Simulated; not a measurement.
# Simulated STM of Ni(110)-(2x1)-O, longbridge site, part 3 of 3

Wanted: filled- and empty-state images of Ni(110)-(2x1)-O, longbridge site.

Plane-wave DFT, LDA, built-in PAW (the session's first sound run).

So far, work function, upper face (eV): step 2 (relaxing the slab, LDA) 4.85; step 3 (images and spectra, LDA) 4.85; step 4 (another functional: hamiltonian.xc = "r2scan") 4.39; step 5 (another functional: hamiltonian.xc = "rpbe") 4.24.

## Step 7: The same run with other settings: scf.mixing.algorithm = "broyden" and scf.mixing.beta = 0.5

Another changed input: it repeats the earlier run that gave the images with scf.mixing.algorithm to broyden and scf.mixing.beta to 0.5; its output block differs too.

File input.yaml:

```yaml
crystal:
  lattice:
    - [3.52, 0.0, 0.0]
    - [0.0, 4.9780317396, 0.0]
    - [0.0, 0.0, 22.7884637231]
  atoms:
    - { symbol: Ni, position: [0.0, 0.0, 0.3729957448], spin: 0.7 }
    - { symbol: Ni, position: [0.0, 0.5, 0.3729957448], spin: 0.7 }
    - { symbol: Ni, position: [0.5, 0.25, 0.4276070583], spin: 0.7 }
    - { symbol: Ni, position: [0.5, 0.75, 0.4276070583], spin: 0.7 }
    - { symbol: Ni, position: [0.0, 0.0, 0.4758974584], spin: 0.7 }
    - { symbol: Ni, position: [0.0, 0.5, 0.4757773321], spin: 0.7 }
    - { symbol: Ni, position: [0.5, 0.2547966869, 0.5322194727], spin: 0.7 }
    - { symbol: Ni, position: [0.5, 0.7452033131, 0.5322194727], spin: 0.7 }
    - { symbol: Ni, position: [0.0, 0.0, 0.5872047387], spin: 0.7 }
    - { symbol: Ni, position: [0.0, 0.5, 0.5764839011], spin: 0.7 }
    - { symbol: O, position: [0.5, 0.0, 0.5935616675] }
magnetization:
  spin_polarized: true
kpoints:
  mp_grid: { grid: [18, 12, 1] }
hamiltonian:
  xc: lda
scf:
  occupations: { method: fermi_dirac, width: 0.05 }
  convergence: { dr2_threshold: 1.0e-09 }
  n_extra_bands: 23
  mixing: { algorithm: broyden, beta: 0.5 }
efield:
  axis: 3
  dipole_correction: true
  ramp_position: 0.97
  ramp_width: 0.06
output:
  band_densities: [{ e_range: [-0.4, 0] }, { e_range: [0, 0.4] }]
  write_potential: true
  write_density: true
  volumetric_format: npy
```

Started as:

```sh
dft run input.yaml --threads 8 --pin off --max-ram 12288MiB --backend cpu --events-out ev --progress --plain --runs-dir out
```

It took 8.5 min on 8 threads of Arm Neoverse N1, shared host; peak memory 6.7 GiB.

This step gave:

```
energy at zero smearing        : -58282.0854 eV
total moment                   : 6.253 μB
work function, upper face      : 4.850 eV
work function, lower face      : 4.781 eV
dipole along the normal        : -0.006680 e·Å
decay constant at -0.4 V       : 1.304 Å⁻¹
decay constant at +0.4 V       : 1.166 Å⁻¹
step between the vacuum levels : 0.06899 eV
```

Tip height over the top atom over a1 and a2. Constant current at the density 2.120e-05 e/Å^3, sample bias -0.4 V.

Ten even steps from '0' (2.84 Å) to '9' (3.19 Å):
```
999887653211111235678899
998876543210001234567889
887765432100000123456778
776654432100000123445667
665554321100000112345556
555544322110001122344555
555544332111111123344555
555544332221112223344555
555544332221112223344555
555544332221112223344555
555544332111111123344555
555544322110001122344555
665554321100000112345556
776654432100000123445667
887765432100000123456778
998876543210001234567889
999887653211111235678899
999987654221112245678999
```
Columns: a1 from 0 to 0.958; rows upwards: a2 from 0 to 0.944.

Tip height over the top atom over a1 and a2. Constant current at the density 1.957e-05 e/Å^3, sample bias -0.4 V, tip polarisation 0.4 along the up spin.

Values in Å, 12 rows by 16 columns, each cell a mean:
```
3.16 3.15 3.12 3.08 3.02 2.97 2.93 2.90 2.89 2.91 2.94 2.99 3.05 3.09 3.13 3.15
3.13 3.12 3.09 3.05 3.00 2.95 2.90 2.88 2.87 2.88 2.92 2.96 3.02 3.06 3.10 3.12
3.08 3.07 3.04 3.01 2.97 2.92 2.88 2.86 2.85 2.86 2.90 2.93 2.99 3.02 3.06 3.07
3.05 3.05 3.02 3.00 2.96 2.92 2.88 2.86 2.86 2.87 2.90 2.93 2.97 3.01 3.04 3.05
3.05 3.04 3.02 3.00 2.97 2.94 2.90 2.89 2.88 2.89 2.92 2.94 2.98 3.01 3.03 3.04
3.05 3.04 3.02 3.00 2.97 2.95 2.92 2.90 2.89 2.90 2.93 2.95 2.99 3.01 3.03 3.04
3.05 3.04 3.02 3.00 2.97 2.94 2.91 2.89 2.89 2.90 2.92 2.95 2.98 3.01 3.03 3.04
3.05 3.04 3.02 3.00 2.96 2.93 2.89 2.87 2.87 2.88 2.90 2.93 2.97 3.00 3.03 3.04
3.07 3.06 3.04 3.01 2.96 2.92 2.88 2.86 2.85 2.86 2.90 2.93 2.98 3.02 3.05 3.07
3.11 3.10 3.07 3.04 2.98 2.94 2.89 2.87 2.86 2.87 2.91 2.95 3.00 3.04 3.08 3.10
3.15 3.14 3.11 3.07 3.02 2.97 2.92 2.90 2.89 2.90 2.94 2.98 3.04 3.08 3.12 3.14
3.17 3.16 3.13 3.09 3.03 2.98 2.93 2.91 2.90 2.91 2.95 3.00 3.06 3.10 3.14 3.16
```
Columns: a1 from 0 to 0.958; rows upwards: a2 from 0 to 0.944.

Tip height over the top atom over a1 and a2. Constant current at the density 3.678e-05 e/Å^3, sample bias +0.4 V.

Ten even steps from '_' (2.74 Å) to '@' (3.17 Å):
```
######****++==--::..__________..::--==++****####
######****++==--::..__________..::--==++****####
######****++==--::::..______..::::--==++****####
########****++==--::::......::::--==++****######
%%%%%%####**++++==----::::::----==++++**####%%%%
%%%%%%%%####**++++====------====++++**####%%%%%%
@@@@@@%%%%####****++==========++****####%%%%@@@@
@@@@@@@@%%%%####**++++++++++++++**####%%%%@@@@@@
@@@@@@@@@@%%####****++++++++++****####%%@@@@@@@@
@@@@@@@@%%%%####**++++++++++++++**####%%%%@@@@@@
@@@@@@%%%%####****++==========++****####%%%%@@@@
%%%%%%%%####**++++====------====++++**####%%%%%%
%%%%%%####**++++==----::::::----==++++**####%%%%
########****++==--::::......::::--==++****######
######****++==--::::..______..::::--==++****####
######****++==--::..__________..::--==++****####
######****++==--::..__________..::--==++****####
######****++==--::..__________..::--==++****####
```
Columns: a1 from 0 to 0.958; rows upwards: a2 from 0 to 0.944.

Tip height over the top atom over a1 and a2. Constant current at the density 3.457e-05 e/Å^3, sample bias +0.4 V, tip polarisation 0.4 along the up spin.

Ten even steps from '0' (2.74 Å) to '9' (3.16 Å):
```
777765432100000123456777
777765432100000123456777
777765443210001234456777
887766543221112234566778
888776654332223345667788
988877665443334456677888
999888766554445566788899
999988776655555667788999
999998876655555667889999
999988776655555667788999
999888766554445566788899
988877665443334456677888
888776654332223345667788
887766543221112234566778
777765443210001234456777
777765432100000123456777
777765432100000123456777
777765432100000123456777
```
Columns: a1 from 0 to 0.958; rows upwards: a2 from 0 to 0.944.

| quantity | this run | earlier run | difference |
| --- | --- | --- | --- |
| work function, upper face (eV) | 4.850 | 4.850 | -6.4e-5 |
| work function, lower face (eV) | 4.781 | 4.781 | 7.8e-5 |
| dipole along the normal (e·Å) | -0.006680 | -0.006694 | 1.4e-5 |
| total moment (μB) | 6.253 | 6.253 | -3.2e-6 |
| decay constant at -0.4 V (Å⁻¹) | 1.304 | 1.304 | -4.6e-6 |
| corrugation at -0.4 V, setpoint from 3 Å (Å) | 0.3525 | 0.3525 | 8.4e-7 |
| corrugation at -0.4 V, setpoint from 3 Å, polarised tip (Å) | 0.3218 | 0.3218 | 9.4e-7 |
| decay constant at +0.4 V (Å⁻¹) | 1.166 | 1.166 | -6.9e-7 |
| corrugation at +0.4 V, setpoint from 3 Å (Å) | 0.4311 | 0.4311 | -7.7e-8 |

Nothing in the table moves by 0.01 in its unit (for the dipole 0.5 % and 5e-5 e·Å). The run took 21 SCF cycles against 19.

## Step 8: What came out

- work function: 4.85 eV
- filled states, sample bias -0.05 V, setpoint the mean density at 3 Å: corrugation 0.52 Å, highest over Ni
- filled states, sample bias -0.05 V, setpoint the mean density at 4.5 Å: corrugation 0.37 Å, highest over Ni
- filled states, sample bias -0.4 V, setpoint the mean density at 3 Å: corrugation 0.35 Å, highest over Ni
- filled states, sample bias -0.4 V, setpoint the mean density at 4.5 Å: corrugation 0.17 Å, highest over Ni
- filled states, sample bias -1.2 V, setpoint the mean density at 3 Å: corrugation 0.42 Å, highest over Ni
- filled states, sample bias -1.2 V, setpoint the mean density at 4.5 Å: corrugation 0.22 Å, highest over Ni
- empty states, sample bias +0.05 V, setpoint the mean density at 3 Å: corrugation 0.36 Å, highest over Ni
- empty states, sample bias +0.05 V, setpoint the mean density at 4.5 Å: corrugation 0.23 Å, highest over Ni
- empty states, sample bias +0.4 V, setpoint the mean density at 3 Å: corrugation 0.43 Å, highest over Ni
- empty states, sample bias +0.4 V, setpoint the mean density at 4.5 Å: corrugation 0.22 Å, highest over Ni
- empty states, sample bias +1.2 V, setpoint the mean density at 3 Å: corrugation 0.50 Å, highest over Ni
- empty states, sample bias +1.2 V, setpoint the mean density at 4.5 Å: corrugation 0.26 Å, highest over Ni

What this shows: The bright spots lie over Ni in the filled states and over Ni in the empty states, with corrugations from 0.17 to 0.52 Å. Between 3 and 5 Å the density falls as exp(−2κz) with κ from 1.11 to 1.34 Å⁻¹, so the current drops by a factor of 9.2 to 14 per ångström. A spin-polarised tip changes the corrugation; over all biases run the largest change is from 0.52 to 0.45 Å. Windows of 0.1 eV or less hold few states of the mesh, so their images are sensitive to sampling. The Tersoff-Hamann model takes an s-wave tip and leaves out forces between tip and sample. The in-plane cell was held at the value typed in, not relaxed. The magnetic order is the one reached from the typed start; other orders were not compared.

[Logs are printed without paths, hosts, clocks, repeated set-up lines and the standing remarks that a program may print on its own settings, such as how far it seeks lower states.]

[Hosts, paths, dates, database ids (printed as entryN), source tags and the programs' standing remarks are cut or masked in the printed files.]
